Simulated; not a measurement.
# Ba on Al(111): change of the work function, part 2 of 5

Wanted: Δφ(θ) for Ba/Al(111), starting from the bridge site.

Plane-wave DFT, RPBE, built-in PAW (the session's first sound run).

So far, work function, upper face (eV): step 2 (the clean slab) 3.97.

### Step 3. The covered slab, k-mesh 3×3×1, coverage 0.0625 ML

System of this step: Ba/Al(111). The cell holds 65 atoms: 64 Al and 1 Ba. Its edges and angles: a = 11.455 Å, b = 11.455 Å, c = 28.242 Å, α = 90.0°, β = 90.0°, γ = 60.0°. Vacuum lies along c.

The clean slab as it ended is repeated in the plane and the adsorbate is set on one face; the cell's size fixes the coverage, and the k-mesh shrinks with it to keep the sampling density about even. Adsorbate and upper layers relax, since the dipole depends on the height.

input.yaml reads:

```yaml
crystal:
  lattice:
    - [11.4551298553, 0.0, 0.0]
    - [5.7275649276, 9.9204334583, 0.0]
    - [0.0, 0.0, 28.2418316933]
  atoms:
    - { symbol: Al, position: [0.0, 0.0, 0.318676214] }
    - { symbol: Al, position: [0.0833333333, 0.0833333333, 0.401470723] }
    - { symbol: Al, position: [0.1666666667, 0.1666666667, 0.4834944578] }
    - { symbol: Al, position: [0.0, 0.0, 0.5671542797] }
    - { symbol: Al, position: [0.0, 0.25, 0.318676214] }
    - { symbol: Al, position: [0.0833333333, 0.3333333333, 0.401470723] }
    - { symbol: Al, position: [0.1666666667, 0.4166666667, 0.4834944578] }
    - { symbol: Al, position: [0.0, 0.25, 0.5671542797] }
    - { symbol: Al, position: [0.0, 0.5, 0.318676214] }
    - { symbol: Al, position: [0.0833333333, 0.5833333333, 0.401470723] }
    - { symbol: Al, position: [0.1666666667, 0.6666666667, 0.4834944578] }
    - { symbol: Al, position: [0.0, 0.5, 0.5671542797] }
    - { symbol: Al, position: [0.0, 0.75, 0.318676214] }
    - { symbol: Al, position: [0.0833333333, 0.8333333333, 0.401470723] }
    - { symbol: Al, position: [0.1666666667, 0.9166666667, 0.4834944578] }
    - { symbol: Al, position: [0.0, 0.75, 0.5671542797] }
    - { symbol: Al, position: [0.25, 0.0, 0.318676214] }
    - { symbol: Al, position: [0.3333333333, 0.0833333333, 0.401470723] }
    - { symbol: Al, position: [0.4166666667, 0.1666666667, 0.4834944578] }
    - { symbol: Al, position: [0.25, 0.0, 0.5671542797] }
    - { symbol: Al, position: [0.25, 0.25, 0.318676214] }
    - { symbol: Al, position: [0.3333333333, 0.3333333333, 0.401470723] }
    - { symbol: Al, position: [0.4166666667, 0.4166666667, 0.4834944578] }
    - { symbol: Al, position: [0.25, 0.25, 0.5671542797] }
    - { symbol: Al, position: [0.25, 0.5, 0.318676214] }
    - { symbol: Al, position: [0.3333333333, 0.5833333333, 0.401470723] }
    - { symbol: Al, position: [0.4166666667, 0.6666666667, 0.4834944578] }
    - { symbol: Al, position: [0.25, 0.5, 0.5671542797] }
    - { symbol: Al, position: [0.25, 0.75, 0.318676214] }
    - { symbol: Al, position: [0.3333333333, 0.8333333333, 0.401470723] }
    - { symbol: Al, position: [0.4166666667, 0.9166666667, 0.4834944578] }
    - { symbol: Al, position: [0.25, 0.75, 0.5671542797] }
    - { symbol: Al, position: [0.5, 0.0, 0.318676214] }
    - { symbol: Al, position: [0.5833333333, 0.0833333333, 0.401470723] }
    - { symbol: Al, position: [0.6666666667, 0.1666666667, 0.4834944578] }
    - { symbol: Al, position: [0.5, 0.0, 0.5671542797] }
    - { symbol: Al, position: [0.5, 0.25, 0.318676214] }
    - { symbol: Al, position: [0.5833333333, 0.3333333333, 0.401470723] }
    - { symbol: Al, position: [0.6666666667, 0.4166666667, 0.4834944578] }
    - { symbol: Al, position: [0.5, 0.25, 0.5671542797] }
    - { symbol: Al, position: [0.5, 0.5, 0.318676214] }
    - { symbol: Al, position: [0.5833333333, 0.5833333333, 0.401470723] }
    - { symbol: Al, position: [0.6666666667, 0.6666666667, 0.4834944578] }
    - { symbol: Al, position: [0.5, 0.5, 0.5671542797] }
    - { symbol: Al, position: [0.5, 0.75, 0.318676214] }
    - { symbol: Al, position: [0.5833333333, 0.8333333333, 0.401470723] }
    - { symbol: Al, position: [0.6666666667, 0.9166666667, 0.4834944578] }
    - { symbol: Al, position: [0.5, 0.75, 0.5671542797] }
    - { symbol: Al, position: [0.75, 0.0, 0.318676214] }
    - { symbol: Al, position: [0.8333333333, 0.0833333333, 0.401470723] }
    - { symbol: Al, position: [0.9166666667, 0.1666666667, 0.4834944578] }
    - { symbol: Al, position: [0.75, 0.0, 0.5671542797] }
    - { symbol: Al, position: [0.75, 0.25, 0.318676214] }
    - { symbol: Al, position: [0.8333333333, 0.3333333333, 0.401470723] }
    - { symbol: Al, position: [0.9166666667, 0.4166666667, 0.4834944578] }
    - { symbol: Al, position: [0.75, 0.25, 0.5671542797] }
    - { symbol: Al, position: [0.75, 0.5, 0.318676214] }
    - { symbol: Al, position: [0.8333333333, 0.5833333333, 0.401470723] }
    - { symbol: Al, position: [0.9166666667, 0.6666666667, 0.4834944578] }
    - { symbol: Al, position: [0.75, 0.5, 0.5671542797] }
    - { symbol: Al, position: [0.75, 0.75, 0.318676214] }
    - { symbol: Al, position: [0.8333333333, 0.8333333333, 0.401470723] }
    - { symbol: Al, position: [0.9166666667, 0.9166666667, 0.4834944578] }
    - { symbol: Al, position: [0.75, 0.75, 0.5671542797] }
    - { symbol: Ba, position: [0.125, 0.0, 0.681323786] }
kpoints:
  mp_grid: { grid: [3, 3, 1] }
hamiltonian:
  xc: rpbe
scf:
  occupations: { method: fermi_dirac, width: 0.1 }
  convergence: { dr2_threshold: 1.0e-08 }
efield:
  axis: 3
  dipole_correction: true
  ramp_position: 0.97
  ramp_width: 0.06
relax:
  f_tol: 0.02
  max_steps: 60
  constraints:
    - { sites: [0, 1, 4, 5, 8, 9, 12, 13, 16, 17, 20, 21, 24, 25, 28, 29, 32, 33, 36, 37, 40, 41, 44, 45, 48, 49, 52, 53, 56, 57, 60, 61] }
output:
  bader: true
  write_potential: true
  write_density: true
  volumetric_format: npy
```

Launch:

```sh
$ dft run input.yaml --threads 4 --pin off --max-ram 6144MiB --backend cpu --events-out ev --progress --plain --runs-dir out
```

Numbers of over 12 decimals in the logs are rounded to 6 here.

The log of the run:

```text
[...]
Crystal: 65 atoms, lattice volume = 3209.398 Å³
Basis set: ecut = 420 eV, 62729 PW (Γ), exchange–correlation on 160×160×384 points (8 copies of the dense FFT grid, shifted against one another)
Bands: 166, of which v1, the nominal top of the filled ones, is band 101 counted from 1 (100 counted from 0)
Symmetry: 2 space group operations
[...]
k-points: 4 of 9 (time reversal used)
[...]
SCF iter   1: F=—  HF=-40537.442170 eV  |F-HF|=—  |Δ(HF+E_count)|=         —  Δρ=1.59e-3  dr2=3.79e-1  ethr=1.77e-3  p=0.954 e·Å  D=5.38e-2 V/Å  ΔV_dip=-1.52 eV  dr2_dipole=5.28e-5  V_vac-E_F(+/−)=2.33/3.85 eV  ⟨swp⟩=20.5  Hψ=6701  notcnv=0  defer=12
[...]
SCF iter   9: F=-40537.408462 eV  HF=-40537.408462 eV  |F-HF|=3.03e-9  |Δ(HF+E_count)|=   2.80e-8  Δρ=1.94e-7  dr2=3.53e-9  ethr=4.95e-12  p=1.076 e·Å  D=6.07e-2 V/Å  ΔV_dip=-1.71 eV  dr2_dipole=7.16e-12  V_vac-E_F(+/−)=2.27/3.98 eV  ⟨swp⟩=11.5  Hψ=4784  notcnv=0
SCF 1 converged in 9 iterations: F = -40537.408462 eV  dr2 = 3.53e-9
[...]
relax step   1: F+E_penalty+E_count = -40537.40846205 eV  Δ(F+E_penalty+E_count) = +0.000e0 eV  max|allowed force component| = 1.111e0 eV/Å  Δτ_max = 0.0000 Å  (9 SCF iters, accepted)
[...]
SCF iter   1: F=—  HF=-40537.614311 eV  |F-HF|=—  |Δ(HF+E_count)|=         —  Δρ=9.28e-4  dr2=1.49e-1  ethr=2.34e-5  p=1.076 e·Å  D=6.07e-2 V/Å  ΔV_dip=-1.71 eV  dr2_dipole=3.78e-2  V_vac-E_F(+/−)=2.28/3.99 eV  ⟨swp⟩=2.0  Hψ=2973  notcnv=0  defer=6
[...]
eigensolver tolerance schedule calibrated: the retry pair's looser diagonalisation under-reported the residual by θ = 0.68 (0.32/decade); ethr = c·dr2/N_el runs at the constant in force after the calibration composes with the one it found (an armed cap, an earlier calibration), c = 9.7e-3
[...]
SCF iter   2: F=—  HF=-40537.607102 eV  |F-HF|=—  |Δ(HF+E_count)|=   7.21e-3  Δρ=2.97e-4  dr2=1.44e-2  ethr=7.13e-6  p=1.058 e·Å  D=5.96e-2 V/Å  ΔV_dip=-1.68 eV  dr2_dipole=3.56e-3  V_vac-E_F(+/−)=2.30/3.99 eV  ⟨swp⟩=3.0  Hψ=1750  notcnv=0  defer=6
[...]
SCF iter   8: F=-40537.606700 eV  HF=-40537.606700 eV  |F-HF|=4.29e-9  |Δ(HF+E_count)|=   1.07e-7  Δρ=2.85e-7  dr2=5.83e-9  ethr=1.00e-12  p=1.082 e·Å  D=6.10e-2 V/Å  ΔV_dip=-1.72 eV  dr2_dipole=9.82e-10  V_vac-E_F(+/−)=2.27/3.99 eV  ⟨swp⟩=11.2  Hψ=4451  notcnv=0
SCF 2 converged in 8 iterations: F = -40537.606700 eV  dr2 = 5.83e-9
relax step   2: F+E_penalty+E_count = -40537.60670042 eV  Δ(F+E_penalty+E_count) = -1.982e-1 eV  max|allowed force component| = 8.494e-1 eV/Å  Δτ_max = 0.1951 Å  (8 SCF iters, accepted)
SCF iter   1: F=—  HF=-40537.748668 eV  |F-HF|=—  |Δ(HF+E_count)|=         —  Δρ=1.00e-3  dr2=1.31e-1  ethr=6.64e-4  p=1.082 e·Å  D=6.10e-2 V/Å  ΔV_dip=-1.72 eV  dr2_dipole=1.72e-2  V_vac-E_F(+/−)=2.28/4.00 eV  ⟨swp⟩=6.2  Hψ=2374  notcnv=0  defer=17
[...]
SCF iter   9: F=-40537.730338 eV  HF=-40537.730338 eV  |F-HF|=2.28e-9  |Δ(HF+E_count)|=   3.23e-8  Δρ=1.30e-7  dr2=1.35e-9  ethr=4.95e-12  p=1.044 e·Å  D=5.89e-2 V/Å  ΔV_dip=-1.66 eV  dr2_dipole=4.10e-11  V_vac-E_F(+/−)=2.33/4.00 eV  ⟨swp⟩=10.8  Hψ=4289  notcnv=0
SCF 3 converged in 9 iterations: F = -40537.730338 eV  dr2 = 1.35e-9
[...]
relax step   3: F+E_penalty+E_count = -40537.73033771 eV  Δ(F+E_penalty+E_count) = -1.236e-1 eV  max|allowed force component| = 1.676e-1 eV/Å  Δτ_max = 0.1949 Å  (9 SCF iters, accepted)
[...]
relax step   4: F+E_penalty+E_count = -40537.76064106 eV  Δ(F+E_penalty+E_count) = -3.030e-2 eV  max|allowed force component| = 1.659e-1 eV/Å  Δτ_max = 0.1816 Å  (9 SCF iters, accepted)
[...]
relax step   5: F+E_penalty+E_count = -40537.76845721 eV  Δ(F+E_penalty+E_count) = -7.816e-3 eV  max|allowed force component| = 4.843e-2 eV/Å  Δτ_max = 0.1484 Å  (8 SCF iters, accepted)
SCF iter   1: F=—  HF=-40537.769993 eV  |F-HF|=—  |Δ(HF+E_count)|=         —  Δρ=3.13e-4  dr2=9.44e-3  ethr=5.15e-5  p=1.009 e·Å  D=5.69e-2 V/Å  ΔV_dip=-1.61 eV  dr2_dipole=4.23e-4  V_vac-E_F(+/−)=2.39/4.00 eV  ⟨swp⟩=4.0  Hψ=1758  notcnv=0  defer=17
[...]
SCF iter   8: F=-40537.770254 eV  HF=-40537.770254 eV  |F-HF|=4.62e-9  |Δ(HF+E_count)|=   1.43e-8  Δρ=1.66e-7  dr2=2.65e-9  ethr=4.95e-12  p=1.007 e·Å  D=5.68e-2 V/Å  ΔV_dip=-1.60 eV  dr2_dipole=1.08e-10  V_vac-E_F(+/−)=2.40/4.00 eV  ⟨swp⟩=10.2  Hψ=4408  notcnv=0
SCF 6 converged in 8 iterations: F = -40537.770254 eV  dr2 = 2.65e-9
relax step   6: F+E_penalty+E_count = -40537.77025370 eV  Δ(F+E_penalty+E_count) = -1.796e-3 eV  max|allowed force component| = 1.688e-2 eV/Å  Δτ_max = 0.0679 Å  (8 SCF iters, accepted)
NSCF: frozen V_eff on 4 k-points
the search or the solves at the SCF's close seem to have found levels that the self-consistency loop had missed (the run counts 1). By its estimate they hold under 1e-12 electrons; where the run keeps them, the occupations were computed again with them
SCF converged after 8 iterations
Free energy (F): -40537.770254 eV
[...]
Internal energy: -40536.793165 eV  (E = F + TS)
E sigma→0 (E₀):  -40537.281709 eV
Entropy (-TS):   -0.977089 eV (-15.032 meV/atom)
Fermi energy:    0.719814 eV
Dipole field:    D = 0.056784 V/Å  (p = 1.007135 e·Å, saw-weighted, corrected)
Work function:   Φ+ = 2.3972 eV   Φ− = 4.0009 eV
[...]
--- Forces (eV/Å), atoms counted from 1 ---
  atom   1  Al     0.01765635    -0.00468092    -0.10705890
  atom   2  Al    -0.00000000     0.01161173     0.05982244
  atom   3  Al     0.00020698     0.00166898    -0.00083148
  atom   4  Al     0.00400248     0.00022179    -0.00234402
  atom   5  Al     0.00000000    -0.01024855    -0.08747108
  atom   6  Al    -0.01089046     0.01986066     0.07836791
  atom   7  Al    -0.00010372     0.00151681    -0.00077007
  atom   8  Al     0.00000000    -0.01688230     0.01120586
  atom   9  Al     0.00883516    -0.00010680    -0.07783177
  atom  10  Al     0.01289950    -0.00407739     0.09863032
  atom  11  Al    -0.00159240    -0.00031022     0.00079253
  atom  12  Al     0.00100712    -0.00476030     0.00084030
  atom  13  Al     0.00048129     0.00197831    -0.07443325
  atom  14  Al    -0.01047679    -0.02066742     0.06359188
  atom  15  Al     0.00000000    -0.00157020    -0.00386301
  atom  16  Al     0.00552436     0.00796064     0.00321542
  atom  17  Al    -0.01765635    -0.00468092    -0.10705890
  atom  18  Al    -0.01170375     0.00813000     0.10239736
  atom  19  Al    -0.00005816    -0.00054794    -0.00012550
  atom  20  Al    -0.00400248     0.00022179    -0.00234402
  atom  21  Al    -0.00433987     0.00845393    -0.07364770
  atom  22  Al    -0.00784596     0.01448816     0.07009701
  atom  23  Al     0.00000000    -0.00065429    -0.00039207
  atom  24  Al    -0.00262336    -0.00235078    -0.00048103
  atom  25  Al    -0.00959448    -0.01206350    -0.07984539
  atom  26  Al    -0.00000000     0.01791730     0.12170608
  atom  27  Al     0.00159240    -0.00031022     0.00079253
  atom  28  Al     0.00012130    -0.00190426    -0.00061796
  atom  29  Al    -0.00000000     0.02390604    -0.09982305
  atom  30  Al     0.01047679    -0.02066742     0.06359188
  atom  31  Al     0.00218213    -0.00218866     0.00142217
  atom  32  Al    -0.00000000     0.01091012     0.00203492
  atom  33  Al     0.01004643    -0.00320562    -0.07455065
  atom  34  Al     0.00000000    -0.00099090     0.06912761
  atom  35  Al     0.00005816    -0.00054794    -0.00012550
  atom  36  Al    -0.00589683     0.00036450     0.00186350
  atom  37  Al    -0.00000000     0.00477467    -0.06464519
  atom  38  Al     0.00784596     0.01448816     0.07009701
  atom  39  Al     0.00010372     0.00151681    -0.00077007
  atom  40  Al     0.00000000    -0.00005201    -0.00103206
[...]
atom  54  Al     0.01089046     0.01986066     0.07836791
  atom  55  Al    -0.00000000     0.00939605    -0.00848060
  atom  56  Al     0.00262336    -0.00235078    -0.00048103
  atom  57  Al    -0.00883516    -0.00010680    -0.07783177
  atom  58  Al     0.00000000    -0.02684201     0.11137916
  atom  59  Al    -0.00150902    -0.00161999    -0.00143648
  atom  60  Al    -0.00100712    -0.00476030     0.00084030
  atom  61  Al    -0.00000000     0.00257781    -0.06393674
  atom  62  Al    -0.01815091    -0.01605591     0.04828966
  atom  63  Al    -0.00218213    -0.00218866     0.00142217
  atom  64  Al    -0.00000000     0.00115661     0.00080767
  atom  65  Ba     0.00000000    -0.00391994     0.00331955
  max |Σ_I F_I| component: 2.20e-5 eV/Å
--- Band table (eV) ---
  k-point 0: bands = [... 97 lower, 0.7541, 0.7580, 0.7707, 0.9956, 1.0068, 1.0341, 1.0410, 1.0684, ... 61 higher]
  k-point 1: bands = [... 97 lower, 0.5042, 0.5173, 0.5578, 0.6764, 0.8225, 0.8428, 0.9611, 0.9638, ... 61 higher]
  k-point 2: bands = [... 97 lower, 0.5046, 0.5175, 0.5617, 0.6763, 0.8189, 0.8515, 0.9636, 0.9700, ... 61 higher]
  k-point 3: bands = [... 97 lower, 0.5073, 0.5323, 0.6143, 0.6216, 0.6353, 0.6572, 0.6698, 0.6825, ... 61 higher]
--- Relaxed structure (6 steps of the walk, 6 accepted, 0 SCFs on fresh bases) ---
  F+E_penalty+E_count = -40537.77025370 eV   max|allowed force component| = 1.688e-2 eV/Å
  atoms:
    - { symbol: Al, position: [0.0, 0.0, 0.318676] }
    - { symbol: Al, position: [0.08333333335, 0.0833333333, 0.401471] }
    - { symbol: Al, position: [0.165223, 0.169126, 0.483738] }
    - { symbol: Al, position: [-0.00603349, 0.000720028, 0.562566] }
    - { symbol: Al, position: [1.3877787807814457e-17, 0.25, 0.318676] }
    - { symbol: Al, position: [0.083333, 0.333333, 0.401471] }
    - { symbol: Al, position: [0.166624, 0.417041, 0.483816] }
    - { symbol: Al, position: [0.00131253, 0.247375, 0.571411] }
    - { symbol: Al, position: [2.7755575615628914e-17, 0.5, 0.318676] }
    - { symbol: Al, position: [0.083333, 0.583333, 0.401471] }
    - { symbol: Al, position: [0.166044, 0.667522, 0.484694] }
    - { symbol: Al, position: [0.000268347, 0.498857, 0.567957] }
    - { symbol: Al, position: [5.551115123125783e-17, 0.75, 0.318676] }
    - { symbol: Al, position: [0.083333, 0.8333333333, 0.401471] }
    - { symbol: Al, position: [0.167147, 0.915705, 0.482509] }
    - { symbol: Al, position: [-0.000789115, 0.748933, 0.569329] }
    - { symbol: Al, position: [0.25, 0, 0.318676] }
    - { symbol: Al, position: [0.333333, 0.083333, 0.401471] }
    - { symbol: Al, position: [0.416433, 0.166920, 0.483664] }
    - { symbol: Al, position: [0.255313, 0.000720028, 0.562566] }
    - { symbol: Al, position: [0.25, 0.25, 0.318676] }
    - { symbol: Al, position: [0.333333, 0.3333333333, 0.401471] }
    - { symbol: Al, position: [0.416280, 0.417440, 0.483592] }
    - { symbol: Al, position: [0.250325, 0.250666, 0.568336] }
    - { symbol: Al, position: [0.250000, 0.500000, 0.318676] }
    - { symbol: Al, position: [0.33333333335, 0.5833333333, 0.401471] }
    - { symbol: Al, position: [0.416433, 0.667522, 0.484694] }
    - { symbol: Al, position: [0.249893, 0.500295, 0.567808] }
    - { symbol: Al, position: [0.250000, 0.75, 0.318676] }
    - { symbol: Al, position: [0.333333, 0.8333333333, 0.401471] }
    - { symbol: Al, position: [0.419441, 0.914964, 0.483243] }
    - { symbol: Al, position: [0.250134, 0.749732, 0.569305] }
    - { symbol: Al, position: [0.5, 0, 0.318676] }
    - { symbol: Al, position: [0.583333, 0.083333, 0.401471] }
    - { symbol: Al, position: [0.666646, 0.166920, 0.483664] }
    - { symbol: Al, position: [0.501686, -0.00030495, 0.567751] }
    - { symbol: Al, position: [0.5, 0.250000, 0.318676] }
    - { symbol: Al, position: [0.58333333335, 0.333333, 0.401471] }
    - { symbol: Al, position: [0.666335, 0.417041, 0.483816] }
    - { symbol: Al, position: [0.499787, 0.250425, 0.567261] }
[...]
- { symbol: Al, position: [0.750000, 0.25, 0.318676] }
    - { symbol: Al, position: [0.833333, 0.333333, 0.401471] }
    - { symbol: Al, position: [0.917092, 0.415815, 0.484646] }
    - { symbol: Al, position: [0.749009, 0.250666, 0.568336] }
    - { symbol: Al, position: [0.75, 0.5, 0.318676] }
    - { symbol: Al, position: [0.833333, 0.583333, 0.401471] }
    - { symbol: Al, position: [0.916836, 0.666133, 0.484110] }
    - { symbol: Al, position: [0.750875, 0.498857, 0.567957] }
    - { symbol: Al, position: [0.75, 0.75, 0.318676] }
    - { symbol: Al, position: [0.833333, 0.833333, 0.401471] }
    - { symbol: Al, position: [0.915594, 0.914964, 0.483243] }
    - { symbol: Al, position: [0.750516, 0.748967, 0.567770] }
    - { symbol: Ba, position: [0.136650, -0.023300, 0.662949] }
--- Bader charges: 65 sites ---
  site symbol  charge [e]  shift [e]
     0     Al      0.0167     0.0000
     1     Al     -0.0202     0.0000
     2     Al     -0.0175     0.0000
     3     Al     -0.2065     0.0001
     4     Al      0.0182     0.0000
     5     Al     -0.0134     0.0000
     6     Al     -0.0272     0.0000
     7     Al     -0.0687     0.0000
     8     Al      0.0204     0.0000
     9     Al     -0.0248     0.0000
    10     Al     -0.0126     0.0000
    11     Al     -0.0071     0.0000
    12     Al      0.0225     0.0000
    13     Al     -0.0158     0.0000
    14     Al     -0.0133     0.0000
    15     Al     -0.0164     0.0000
    16     Al      0.0167     0.0000
    17     Al     -0.0215     0.0000
    18     Al     -0.0267     0.0000
    19     Al     -0.2065     0.0001
    20     Al      0.0234     0.0000
    21     Al     -0.0252     0.0000
    22     Al     -0.0260     0.0000
    23     Al     -0.0160     0.0000
    24     Al      0.0226     0.0000
    25     Al     -0.0212     0.0000
    26     Al     -0.0126     0.0000
    27     Al     -0.0022     0.0000
    28     Al      0.0176     0.0000
    29     Al     -0.0158     0.0000
    30     Al     -0.0059     0.0000
    31     Al     -0.1234     0.0000
    32     Al      0.0235     0.0000
    33     Al     -0.0286     0.0000
    34     Al     -0.0267     0.0000
    35     Al     -0.0129     0.0000
    36     Al      0.0273     0.0000
    37     Al     -0.0252     0.0000
    38     Al     -0.0272     0.0000
    39     Al      0.0020     0.0000
[...]
53     Al     -0.0134     0.0000
    54     Al     -0.0251     0.0000
    55     Al     -0.0160     0.0000
    56     Al      0.0204     0.0000
    57     Al     -0.0293     0.0000
    58     Al     -0.0349     0.0000
    59     Al     -0.0071     0.0000
    60     Al      0.0230     0.0000
    61     Al     -0.0176     0.0000
    62     Al     -0.0059     0.0000
    63     Al     -0.0053     0.0000
    64     Ba      1.0538     0.0000
  estimated error of the sums over rays = 3.5e-4 e
```

Elapsed: 12 min, on 4 threads of Arm Neoverse V1, shared host; peak memory 4.1 GiB.

Relaxation path:

```tsv
step	energy less that of the first step (eV)	largest force component (eV/Å)
1	0.0000	1.1111
2	-0.1982	0.8494
3	-0.3219	0.1676
4	-0.3522	0.1659
5	-0.3600	0.0484
6	-0.3618	0.0169
```

Forces are held to the 2 operations that the run works with; a distortion that breaks them can't arise in this run.

The atoms that moved most (Å):

```tsv
atom	dx	dy	dz	length
Ba65	0.000	-0.231	-0.519	0.568
Al20	0.065	0.007	-0.130	0.145
Al4	-0.065	0.007	-0.130	0.145
Al8	0.000	-0.026	0.120	0.123
Al48	0.015	-0.011	0.061	0.064
Al16	-0.015	-0.011	0.061	0.064
Al32	0.000	-0.003	0.061	0.061
Al27	0.002	0.008	0.034	0.035
```

This step gave:

```
energy at zero smearing        : -40537.2817 eV
work function, upper face      : 2.397 eV
work function, lower face      : 4.001 eV
dipole along the normal        : 1.007 e·Å
step between the vacuum levels : -1.604 eV
```

Running mean over 2.338 Å of the planar mean; the ramp of the sawtooth is left out. The electron's electrostatic potential energy less the Fermi level by z:

z (Å), electron's electrostatic potential energy less the Fermi level (eV) and a bar from the least value:
```
        4       4.00 ##############################
        5       3.99 ##############################
        6       3.90 ##############################
        7       2.88 ##########################
        8      -1.39 ###########
        9      -4.43 #
       10      -4.61 
       11      -4.64 
       12      -4.67 
       13      -4.67 
       14      -4.58 
       15      -4.48 #
       16      -4.43 #
       17      -1.90 ##########
       18       1.38 #####################
       19       1.73 ######################
       20       1.98 #######################
       21       2.33 ########################
       22       2.38 ########################
       23       2.39 ########################
       24       2.40 ########################
       25       2.40 ########################
```

The relaxation took 6 steps and lowered the energy by 0.36 eV; the largest force on the free atoms ends at 0.017 eV/Å.

The covered face has 2.40 eV, -1.57 eV against the clean one; the bare back face has moved by +0.03 eV, a measure of how thin the slab is.

(Continued in part 3 of 5.)

[Logs are printed without paths, hosts, clocks, repeated set-up lines and the standing remarks that a program may print on its own settings, such as how far it seeks lower states.]

[Hosts, paths, dates, database ids (printed as entryN), source tags and the programs' standing remarks are cut or masked in the printed files.]

[Maps of the electrostatic potential energy from the program leave out the sawtooth potential of an applied field or a dipole correction, so their vacuum need not be flat; planar profiles and work functions include it.]
